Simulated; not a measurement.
# What other settings do to the phonons of Li2BeSi2 (built on the sites of a database entry of SrSi2Ag2)

Aim: a phonon run on Li2BeSi2 (built on the sites of a database entry of SrSi2Ag2) at the usual settings, then tests of other inputs against it.

Calculated with an electronic-structure code; DFT PBEsol, scalar-relativistic, plane waves, PAW.

The structure was built from a prototype and need not be the compound's stable phase.

## Step 1: Set-up

It takes space group I4/mmm (No. 139, tetragonal). Conventional cell: a = 3.438 Å, b = 3.438 Å, c = 11.786 Å, α = 90.00°, β = 90.00°, γ = 90.00°. Be has 8 Si at 2.67 Å nearest. Nearest to Si lie 1 Si at 2.19 Å and 4 Li at 2.53 Å and 4 Be at 2.67 Å. Li has 4 Li at 2.43 Å and 4 Si at 2.53 Å nearest. Farther neighbours are not listed.

Structure file:

```cif
data_structure
_symmetry_space_group_name_H-M 'P 1'
_symmetry_Int_Tables_number 1
_cell_length_a 6.3748
_cell_length_b 6.3748
_cell_length_c 6.3748
_cell_angle_alpha 148.708
_cell_angle_beta 148.708
_cell_angle_gamma 44.841
_cell_volume 69.67
loop_
_atom_site_label
_atom_site_type_symbol
_atom_site_fract_x
_atom_site_fract_y
_atom_site_fract_z
_atom_site_occupancy
Be1 Be 0.00000 0.00000 0.00000 1
Si2 Si 0.40693 0.40693 0.00000 1
Si3 Si 0.59307 0.59307 0.00000 1
Li4 Li 0.75000 0.25000 0.50000 1
Li5 Li 0.25000 0.75000 0.50000 1
```

## Step 2: Modes at Γ

The cell comes from relaxations at this level that are not shown. The zone centre comes first: it holds the modes that light can see, as far as symmetry allows. No field response is asked, since the mesh shows no gap.

Input file input.yaml:

```yaml
crystal:
  lattice:
    - [-1.7192334977, 1.7192334977, 5.8929231129]
    - [1.7192334977, -1.7192334977, 5.8929231129]
    - [1.7192334977, 1.7192334977, -5.8929231129]
  atoms:
    - { symbol: Be, position: [0.0, 0.0, 0.0] }
    - { symbol: Si, position: [0.4069268842, 0.4069268842, 0.0] }
    - { symbol: Si, position: [0.5930731158, 0.5930731158, 0.0] }
    - { symbol: Li, position: [0.75, 0.25, 0.5] }
    - { symbol: Li, position: [0.25, 0.75, 0.5] }
kpoints:
  mp_grid: { grid: [16, 16, 16] }
hamiltonian:
  xc: pbesol
scf:
  occupations: { method: methfessel_paxton, width: 0.2 }
output:
  eigenvalues: true
phonons:
  method: dfpt
```

Launch:

```console
> dft run input.yaml --threads 8 --pin off --max-ram 14336MiB --backend cpu --events-out ev --progress --plain --runs-dir out
```

Numbers of over 12 decimals in the logs are rounded to 6 here.

The log of the run:

```text
zone centre: on kpoints.mp_grid the ground state, and the responses unless they are solved on pairs of k-points, stand on 621 of the mesh's 4096 k-points, reduced under 4 symmetry operations, with k and −k counted as one. Each operation leaves every solved displacement unchanged or reverses it
Engine: dft, aarch64-unknown-linux-gnu
Pseudopotentials: kind: paw
Pseudopotential: Be, paw, valence charge 2, recommended cutoff 420 eV (normal), Be.paw
Pseudopotential: Si, paw, valence charge 4, recommended cutoff 420 eV (normal), Si.paw
Pseudopotential: Li, paw, valence charge 3, recommended cutoff 420 eV (normal), Li.paw
Functional definition: PBEsol
  exchange = pbesol_x
  correlation = pbesol_c
Crystal: 5 atoms, lattice volume = 69.672 Å³
Basis set: ecut = 420 eV, 1371 PW (Γ), exchange–correlation on 90×90×90 points (8 copies of the dense FFT grid, shifted against one another)
Bands: 13, of which v1, the nominal top of the filled ones, is band 8 counted from 1 (7 counted from 0)
Symmetry: 16 space group operations
k-points: 621 of 4096 (irreducible under 4 space group operations, time reversal used)
Non-local potential: Be, projectors of the file, l = 0: 2, l = 1: 2, l = 2: 1
Non-local potential: Si, projectors of the file, l = 0: 2, l = 1: 2, l = 2: 2
Non-local potential: Li, projectors of the file, l = 0: 3, l = 1: 2, l = 2: 1
PAW form: soft (Blöchl's): semilocal exchange-correlation on the pseudo side does not see the compensation charge
PAW frozen core: Be, regenerated for the run's functional, and the local potential with it (the file was generated under x = pbe(κ = 0.804, μ = 0.219515), c = pbe(β = 0.066725))
PAW frozen core: Si, regenerated for the run's functional, and the local potential with it (the file was generated under x = pbe(κ = 0.804, μ = 0.219515), c = pbe(β = 0.066725))
PAW one-centre angular grid: Be, 110 points (default); XC on 64 Gauss nodes
PAW one-centre angular grid: Si, 110 points (default); XC on 64 Gauss nodes
PAW one-centre angular grid: Li, 110 points (default); XC on 64 Gauss nodes
Initial density: superposition of atomic densities (neutral atoms: chi_scale 0, normalization atom), corrected by the library's trained network
Initial wavefunctions: pseudopotential atomic-orbital guess
Functional: x = pbesol(κ = 0.804, μ = 0.123457), c = pbesol(β = 0.046)
SCF iter   1: F=—  HF=-1738.192169 eV  |F-HF|=—  |Δ(HF+E_count)|=         —  Δρ=2.51e-3  dr2=3.39e-3  ethr=1.77e-3  ⟨swp⟩=5.1  Hψ=50400  notcnv=0
preconditioner: auto → Kerker (q_TF=auto, 2.135 Å⁻¹)  [metal: Δε(μ)=0.004 eV  Ē_g=7.391 eV  σ=0.200 eV  W_gap=0.02  n_scr=12 (ndim 8)  ℏωp=15.4 eV  f_vac=0.000  D(μ)=0.90/eV (n_scr^D=2)]
SCF iter   2: F=—  HF=-1738.190785 eV  |F-HF|=—  |Δ(HF+E_count)|=   1.38e-3  S|Δr|=    0.00e0  Δρ=1.32e-3  dr2=9.72e-4  ethr=2.12e-5  ⟨swp⟩=2.4  Hψ=17461  notcnv=0
SCF iter   3: F=—  HF=-1738.190498 eV  |F-HF|=—  |Δ(HF+E_count)|=   2.87e-4  S|Δr|=    0.00e0  Δρ=3.45e-4  dr2=8.00e-5  ethr=6.07e-6  ⟨swp⟩=2.5  Hψ=10823  notcnv=0
SCF iter   4: F=—  HF=-1738.190492 eV  |F-HF|=—  |Δ(HF+E_count)|=   6.73e-6  S|Δr|=    0.00e0  Δρ=8.77e-5  dr2=6.45e-6  ethr=5.00e-7  ⟨swp⟩=1.4  Hψ=8987  notcnv=0
SCF iter   5: F=—  HF=-1738.190491 eV  |F-HF|=—  |Δ(HF+E_count)|=   9.22e-7  S|Δr|=    0.00e0  Δρ=1.34e-5  dr2=1.98e-7  ethr=4.03e-8  ⟨swp⟩=2.0  Hψ=10706  notcnv=0
SCF iter   6: F=—  HF=-1738.190483 eV  |F-HF|=—  |Δ(HF+E_count)|=   7.83e-6  S|Δr|=    0.00e0  Δρ=1.65e-6  dr2=2.61e-9  ethr=1.24e-9  ⟨swp⟩=2.2  Hψ=9506  notcnv=0
SCF iter   7: F=—  HF=-1738.190483 eV  |F-HF|=—  |Δ(HF+E_count)|=  2.04e-10  S|Δr|=    0.00e0  Δρ=3.39e-7  dr2=1.20e-10  ethr=1.63e-11  ⟨swp⟩=2.3  Hψ=10896  notcnv=0
SCF iter   8: F=-1738.190483 eV  HF=-1738.190483 eV  |F-HF|=4.55e-13  |Δ(HF+E_count)|=  1.59e-11  S|Δr|=    0.00e0  Δρ=4.46e-8  dr2=1.30e-12  ethr=1.00e-12  ⟨swp⟩=7.1  Hψ=35385  notcnv=0
SCF 1 converged in 8 iterations: F = -1738.190483 eV  dr2 = 1.30e-12
  greatest PAW one-centre occupation: 1.000 electrons in one spin orbital (limit 2), on the Li atom at site 4 (counted from 0), in its partial waves of l = 0
DFPT response loops at Γ: preconditioner auto → Kerker (q_TF=auto, 2.135 Å⁻¹) (partly filled bands, converged f_vac=0.000); β = 1.00, the filter's whole step (`scf.mixing.beta` (0.50) is not read by the response loops under this deck's `scf.mixing.preconditioner`; to damp them name `kerker` or `kerker_dos`, under which they read `scf.mixing.beta`, and type it under 1.00, their step now; both keys bind the ground state too); Broyden in place of MSR1
SCF converged after 8 iterations
Stability not checked: this state was not tested for a lower state beside it, because cold or Methfessel-Paxton smearing, or corrected tetrahedra, fill the levels in a way that the test cannot read (fill_not_monotonic; see scf.lower_state_search)
Free energy (F): -1738.190483 eV
Harris-Foulkes:  -1738.190483 eV  (|F-HF|=4.55e-13)
Internal energy: -1738.193221 eV  (E = F + TS)
E sigma→0 (E₀):  -1738.191167 eV
Entropy (-TS):   0.002738 eV (0.548 meV/atom)
Fermi energy:    5.971873 eV
Step filling:    the computed levels leave a gap of 0.0083 eV = 0.0 smearing widths at the electron count; against every level under it full and every level over it empty, smearing changes F+E_penalty+E_count by +0.388 meV and its σ→0 estimate by -0.296 meV
--- Per-component energies (eV) ---
  E_band       = -141.390380
  E_kinetic    = 142.275210
  E_local      = -265.080314  (includes V_loc(G=0)·N_el)
  E_nonlocal   = -9.507695
  E_hartree    = 80.546086
  E_xc         = -149.492662
  E_vxc        = -141.099838  (∫ρ·V_xc dr)
  E_paw        = -1093.726324  (= ΣΔE_a)
  E_vpaw       = -29.069944  (= ΣTr[D̂ρ^β])
  E_aug_tail   = 0.000032  (compensation charges beyond the density's cutoff)
  E_ewald      = -443.280206
  E_core_change = 0.072653  (= ΣΔE_core)
  E_smearing   = 0.002738  (= −TS)
  E_closure    = 0.000000  (closes the sum)
  Σ components = -1738.190483   (vs F -1738.190483, Δ=0.00e0)
--- Band table (eV; the first three rows and the last of 621) ---
  k-point 0: bands = [... 4 lower, 1.4856, 5.5474, 5.5474, 7.7377, 7.7377, 8.0475, 8.4013, 9.5999, ... 1 higher]
  k-point 1: bands = [... 4 lower, 1.5350, 5.1233, 5.1569, 6.9032, 7.5552, 8.5995, 9.1820, 10.1415, ... 1 higher]
  k-point 2: bands = [... 4 lower, 1.6787, 4.3482, 4.3504, 5.8850, 7.1040, 9.7193, 10.0271, 11.3250, ... 1 higher]
  k-point 620: bands = [... 4 lower, 3.0388, 5.2547, 5.2547, 6.5280, 7.7647, 9.5568, 9.5568, 9.8824, ... 1 higher]
--- Phonons (Γ-DFPT): 6 representative perturbations + reference, on 621 of 4096 k-points (Σ response iterations 18) ---
  k mesh reduced under 4 symmetry operations, with k and −k counted as one. Each operation leaves every solved displacement unchanged or reverses it
  ASR residual: 1.400e-5 → 0.000e0 eV/Å²; symmetrization residual: 5.309e-7 eV/Å²
  ASR residual per site (eV/Å²): 1.22e-5 1.26e-5 1.26e-5 1.40e-5 1.40e-5
  Γ frequencies (cm⁻¹): 0.00 0.00 0.00 98.22 98.22 102.67 134.15 134.15 285.47 285.47 325.27 457.17 510.71 510.71 561.96
  non-analytic LO–TO correction: not included (Born effective charges unavailable; polar crystals: no LO–TO splitting at Γ)
```

It took 59 s on 8 threads of Arm Neoverse V2, shared host; peak memory 2.3 GiB.

The column dr2 measures how far the density is from self-consistency, as an energy; F and HF (Harris–Foulkes) agree once it is small.

Numbers from this step:

| Quantity | Value |
| --- | --- |
| volume per atom | 13.93 Å³ |
| gap on the k-mesh | 0 eV |
| sum-rule residual before enforcement | 1.40e-5 eV/Å² |
| point group | 4/mmm |
| highest optical mode at the zone centre (no LO-TO term) | 562.0 cm⁻¹ |
| lowest optical zone-centre mode | 98.22 cm⁻¹ |

Patterns of degenerate modes are one choice out of their space. Modes at Γ, with each element's share of the kinetic energy:

| mode | frequency (cm⁻¹) | symmetry | Be % | Si % | Li % |
| --- | --- | --- | --- | --- | --- |
| 1 | 0.0 | acoustic | 11 | 71 | 18 |
| 2 | 0.0 | acoustic | 11 | 71 | 18 |
| 3 | 0.0 | acoustic | 11 | 71 | 18 |
| 4 | 98.2 | Eg | 0 | 98 | 2 |
| 5 | 98.2 | Eg | 0 | 98 | 2 |
| 6 | 102.7 | A2u | 85 | 4 | 11 |
| 7 | 134.2 | Eu | 88 | 6 | 6 |
| 8 | 134.2 | Eu | 88 | 6 | 6 |
| 9 | 285.5 | Eu | 1 | 22 | 77 |
| 10 | 285.5 | Eu | 1 | 22 | 77 |
| 11 | 325.3 | B1g | 0 | 0 | 100 |
| 12 | 457.2 | A2u | 3 | 25 | 72 |
| 13 | 510.7 | Eg | 0 | 2 | 98 |
| 14 | 510.7 | Eg | 0 | 2 | 98 |
| 15 | 562.0 | A1g | 0 | 100 | 0 |

Displacements in mode 4 (98.2 cm⁻¹), the largest set to 1:
```
Be1  0.00  0.00  0.00
Si2 -0.12 -1.00  0.00
Si3  0.12  1.00  0.00
Li4  0.03 -0.25  0.00
Li5 -0.03  0.25  0.00
```

Displacements in mode 10 (285.5 cm⁻¹), the largest set to 1:
```
Be1  0.00  0.14  0.00
Si2  0.00 -0.27  0.00
Si3  0.00 -0.27  0.00
Li4  0.00  1.00  0.00
Li5  0.00  1.00  0.00
```

Before it was imposed, the acoustic sum rule was missed by 1.4e-5 eV/Å². Small misses are needed for a sound result but don't prove that mesh and cutoff are converged. The lowest optical mode is real, 98.2 cm⁻¹.

## Step 3: Response at finite wavevector

Stability and thermal properties need the whole zone. Linear response on a 2×2×2 q mesh gives force constants as far as a supercell of that size would.

input.yaml: that of step 2 with these lines changed.

```diff
@@ -21 +21,10 @@
   method: dfpt
+  qmesh: [2, 2, 2]
+  temperatures: { t_max: 1000, t_step: 50 }
+  qpath:
+    path:
+      - [[0.0, 0.0, 0.0], [0.0, 0.0, 0.5], [0.25, 0.25, 0.25], [0.0, 0.5, 0.0], [0.0, 0.0, 0.0], [0.5, 0.5, -0.5], [0.27127885, 0.72872115, -0.27127885]]
+      - [[-0.27127885, 0.27127885, 0.27127885], [0.0, 0.0, 0.0]]
+      - [[0.0, 0.0, 0.5], [-0.0425577, 0.0425577, 0.5]]
+      - [[0.5, 0.5, -0.0425577], [0.5, 0.5, -0.5]]
+    npoints: 10
```

The log of the run:

```text
Warning: phonons: the dynamical matrix that this run interpolates holds no multipole term above the dipole-dipole one, and a site of this crystal is no centre of inversion, so its interpolated transverse optical and acoustic branches and sound speeds can stay off near Gamma, and the density of states and the thermodynamics with them. What a run solves at a wave vector of phonons.qpoints, Gamma apart, where the deck admits one, is free of this, and under fd what a larger phonons.supercell samples
[...]
Crystal: 5 atoms, lattice volume = 69.672 Å³
Basis set: ecut = 420 eV, 1371 PW (Γ), exchange–correlation on 90×90×90 points (8 copies of the dense FFT grid, shifted against one another)
Bands: 13, of which v1, the nominal top of the filled ones, is band 8 counted from 1 (7 counted from 0)
Symmetry: 16 space group operations
k-points: 349 of 4096
[...]
SCF iter   1: F=—  HF=-1738.192167 eV  |F-HF|=—  |Δ(HF+E_count)|=         —  Δρ=2.52e-3  dr2=3.39e-3  ethr=1.77e-3  ⟨swp⟩=5.1  Hψ=28296  notcnv=0
[...]
SCF iter   8: F=-1738.190483 eV  HF=-1738.190483 eV  |F-HF|=2.27e-13  |Δ(HF+E_count)|=  1.48e-11  S|Δr|=    0.00e0  Δρ=4.35e-8  dr2=1.22e-12  ethr=1.00e-12  ⟨swp⟩=7.0  Hψ=19779  notcnv=0
SCF 1 converged in 8 iterations: F = -1738.190483 eV  dr2 = 1.22e-12
[...]
iter 1 solved again at ethr=1.97e-6 eV; its pass at ethr=3.10e-3 eV (dr2=3.16e-4 eV) is discarded
SCF iter   1: F=—  HF=-1738.190490 eV  |F-HF|=—  |Δ(HF+E_count)|=         —  Δρ=2.37e-6  dr2=3.29e-9  ethr=1.97e-6  ⟨swp⟩=2.3  Hψ=38329  notcnv=0
eigensolver tolerance schedule: the retry pair's looser diagonalisation over-reported the residual by 95830.33 of it (diagonalisation noise at an unbounded share of the residual, at the tolerance the schedule requests for it); recorded, not acted on — ethr = c·dr2/N_el stays at c = 1.0e-1
[...]
SCF iter   2: F=—  HF=-1738.190483 eV  |F-HF|=—  |Δ(HF+E_count)|=   7.41e-6  S|Δr|=    0.00e0  Δρ=1.08e-6  dr2=6.79e-10  ethr=2.06e-11  ⟨swp⟩=3.2  Hψ=9805  notcnv=0
[...]
SCF iter   7: F=-1738.190483 eV  HF=-1738.190483 eV  |F-HF|=3.41e-12  |Δ(HF+E_count)|=  5.46e-12  S|Δr|=    0.00e0  Δρ=9.87e-8  dr2=5.33e-12  ethr=1.00e-12  ⟨swp⟩=2.0  Hψ=8418  notcnv=0
SCF 2 converged in 7 iterations: F = -1738.190483 eV  dr2 = 5.33e-12
phonons: the bands overlap, so this run is a metal and interpolates without the dipole-dipole term. If the crystal is really an insulator or semiconductor, its LO-TO splitting is missing
NSCF: frozen V_eff on 349 k-points
WARN: eigensolver did not converge in 13 slots of this pass, the one above among them; of largest residual over every band (k=3): 1 band(s) unlocked (lowest unlocked band 12, counted from 0; max residual 6.43e-4 eV among the unlocked bands, 6.43e-4 eV over every band); of lowest unlocked band (k=1): band 12
[...]
DFPT response loops at q = (0, 0, 0) (fractional): preconditioner auto → Kerker (q_TF=auto, 2.135 Å⁻¹) (partly filled bands, converged f_vac=0.000); β = 1.00, the filter's whole step (`scf.mixing.beta` (0.50) is not read by the response loops under this deck's `scf.mixing.preconditioner`; to damp them name `kerker` or `kerker_dos`, under which they read `scf.mixing.beta`, and type it under 1.00, their step now; both keys bind the ground state too); Broyden in place of MSR1
[...]
SCF converged after 8 iterations
[...]
Free energy (F): -1738.190483 eV
[...]
Internal energy: -1738.193221 eV  (E = F + TS)
E sigma→0 (E₀):  -1738.191167 eV
Entropy (-TS):   0.002738 eV (0.548 meV/atom)
Fermi energy:    5.971873 eV
[...]
--- Band table (eV; the first three rows and the last of 349) ---
  k-point 0: bands = [... 4 lower, 1.4856, 5.5474, 5.5474, 7.7377, 7.7377, 8.0475, 8.4013, 9.5999, ... 1 higher]
  k-point 1: bands = [... 4 lower, 1.5350, 5.1233, 5.1569, 6.9032, 7.5552, 8.5995, 9.1820, 10.1415, ... 1 higher]
  k-point 2: bands = [... 4 lower, 1.6787, 4.3482, 4.3504, 5.8850, 7.1040, 9.7193, 10.0271, 11.3250, ... 1 higher]
  k-point 348: bands = [... 4 lower, 3.0388, 5.2547, 5.2547, 6.5280, 7.7647, 9.5568, 9.5568, 9.8824, ... 1 higher]
--- Phonons (Γ-DFPT): 6 representative perturbations + reference (Σ response iterations 18) ---
  ASR residual: 1.324e-5 → 0.000e0 eV/Å²; symmetrization residual: 8.050e-7 eV/Å²
  ASR residual per site (eV/Å²): 1.21e-5 1.32e-5 1.32e-5 1.29e-5 1.29e-5
[...]
--- Phonons (arbitrary-q DFPT): 4 irreducible q on the 2×2×2 mesh ---
  q = [0.0000, 0.0000, 0.0000] (star 1, of the zone-centre solve; hermiticity 8.48e-8, symmetrization 2.24e-15): 0.00 0.00 0.00 98.22 98.22 102.67 134.15 134.15 285.47 285.47 325.27 457.17 510.71 510.71 561.96
  q = [0.0000, 0.0000, -0.5000] (star 2, 6 solved perturbations in 5157 linear systems a pass and spin channel, the states on 1098 of 4096 k-point pairs; hermiticity 7.66e-8, symmetrization 3.98e-14): -143.70 -129.39 -82.37 93.30 111.20 164.94 174.17 179.36 184.16 248.09 368.45 389.15 496.43 549.16 599.02
  q = [0.0000, -0.5000, 0.0000] (star 4, 9 solved perturbations on 1098 of 4096 k-point pairs; hermiticity 7.21e-8, symmetrization 4.60e-14): -106.32 -96.86 -65.53 -56.03 77.66 121.34 140.63 196.68 351.06 393.60 400.53 406.23 408.03 419.30 563.38
[...]
sum rule: each row above includes the acoustic sum rule's correction from the zone centre's row sums; it moved no ω² by more than (0.71 cm⁻¹)²
  mesh force constants: q→R imaginary residual 3.11e-18; ASR residual 1.324e-5 → 0.000e0 eV/Å²; symmetrization residual 1.421e-14 eV/Å²
  interpolated dispersion: 94 rows × 15 modes
  density of states and harmonic sums: on the 20×20×26 q-mesh, interpolated from the force constants of a 2×2×2 supercell (no non-analytic term)
  largest difference from the sums on the solved wave vectors: F 1.85e-1 eV, S 2.39e-4 and C_V 5.78e-5 eV/K
  zero-point energy: 0.219086 eV/cell   skipped modes (ω ≤ 0): 7240, of them read as no rigid motion or as one in doubt: 7237 (2.745e0 modes/cell left out, lowest -143.70 cm⁻¹)   left out of the sums: 1.83e-1 of the cell's modes: C_V's classical limit lies that fraction below 3 k_B per atom; for a crystal, a wire or a layer, F and S can be off by more, and a phonons.interpolated_qmesh denser along its periods is the remedy for the sampling
```

The job ended after 5.1 min (8 threads; peak memory 2.6 GiB; 39 min of CPU time).

Numbers from this step:

- sum-rule residual before enforcement: 1.32e-5 eV/Å²
- lowest frequency on the path: -143.7 cm⁻¹
- highest frequency on the path or at a solved wavevector: 599.0 cm⁻¹
- lowest mode on the q mesh (acoustic modes at Γ apart): -143.7 cm⁻¹

Frequencies (cm⁻¹) solved at each irreducible wavevector; negative means imaginary. Frequencies by wavevector, by row:

```
q in reciprocal lattice units  star  mode 1  mode 2  mode 3  mode 4  mode 13  mode 14  mode 15
                        0 0 0     1       0       0       0    98.2    510.7    510.7      562
                     0 0 -0.5     2  -143.7  -129.4   -82.4    93.3    496.4    549.2      599
                     0 -0.5 0     4  -106.3   -96.9   -65.5     -56      408    419.3    563.4
               -0.5 -0.5 -0.5     1   -64.8   -64.8    87.4    87.4    513.7    513.7      595
```

Symmetry leaves 4 wavevectors to solve. The lowest mode among them, the acoustic zeros apart, lies at q = (0, 0, -0.5) and is imaginary, 143.7i cm⁻¹, so the energy falls along it.

[end of part 1 of 2]

[Logs are printed without paths, hosts, clocks, repeated set-up lines and the standing remarks that a program may print on its own settings, such as how far it seeks lower states.]

[Hosts, paths, dates, database ids (printed as entryN), source tags and the programs' standing remarks are cut or masked in the printed files.]
